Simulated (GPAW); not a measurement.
# Calculated records

```json
{"subject": "CaSe (honeycomb monolayer): G0W0 with GPAW, start to end", "lattice_ang": [[4.6831, 0.0, 0.0], [-2.3416, 4.0557, 0.0], [0.0, 0.0, 11.4]], "atoms": [["Ca", 0.3333, 0.6667, 0.4988], ["Se", 0.6667, 0.3333, 0.5012]], "method": "DFT, LDA, plane waves, PAW (and 1 further level or step)", "program": "GPAW 26.7.0", "settings_of_one_run": "cutoff 550 eV, GPAW PAW setups 1.2.1 data release, 6×6×1 k-mesh", "notes": "Values taken over the cell’s volume include its vacuum. The start is a generated structure, not a measured one. Limits: no spin-orbit coupling. Bands and cutoff are finite, so the gap is not at the basis limit. The miss can reach some tenths of an eV and take either sign; the mesh is an error of its own.", "results": {"lda_gap": "2.99 eV, indirect", "g0w0_gap_on_the_mesh": "5.39 eV", "gw_settings": "6×6×1 mesh, 163 bands, screening to 48 eV, full frequency, Hilbert transform", "known_limits": "not at the basis limit; no spin-orbit coupling"}}
```

Wall times in the study that this comes from, which may hold more runs than are used here (GPAW, LDA, CaSe, 2 atoms), on shared hosts:

| run | k-mesh | cutoff | bands | screening cutoff | frequencies | hardware | wall time |
| --- | --- | --- | --- | --- | --- | --- | --- |
| relaxation | 6×6×1 | 550 eV | – | – | – | 8 MPI ranks of Arm Neoverse V1 | 29 s |
| SCF | 9×9×1 | 450 eV | – | – | – | 8 MPI ranks of Arm Neoverse V1 | 16 s |
| states at fixed density | 6×6×1 | 450 eV | 361 | – | – | 7 MPI ranks of Arm Neoverse V1 | 2.2 min |
| G0W0 | 6×6×1 | 450 eV | 163 | 48 eV | full frequency | 8 MPI ranks of Arm Neoverse V1 | 43 s |

Each time is that of one step. Some steps read the files of earlier runs, which need not all be listed here.

[Paths, hosts, dates, memory and timing lines, banners, echoed tables and standing remarks are left out of the program output.]

[Logs are printed without paths, hosts, clocks, repeated set-up lines and the standing remarks that a program may print on its own settings, such as how far it seeks lower states.]

[Runs of the session that timed out or met a known fault of the program may be left out.]

[Hosts, paths, dates, database ids (printed as entryN), source tags and the programs' standing remarks are cut or masked in the printed files.]
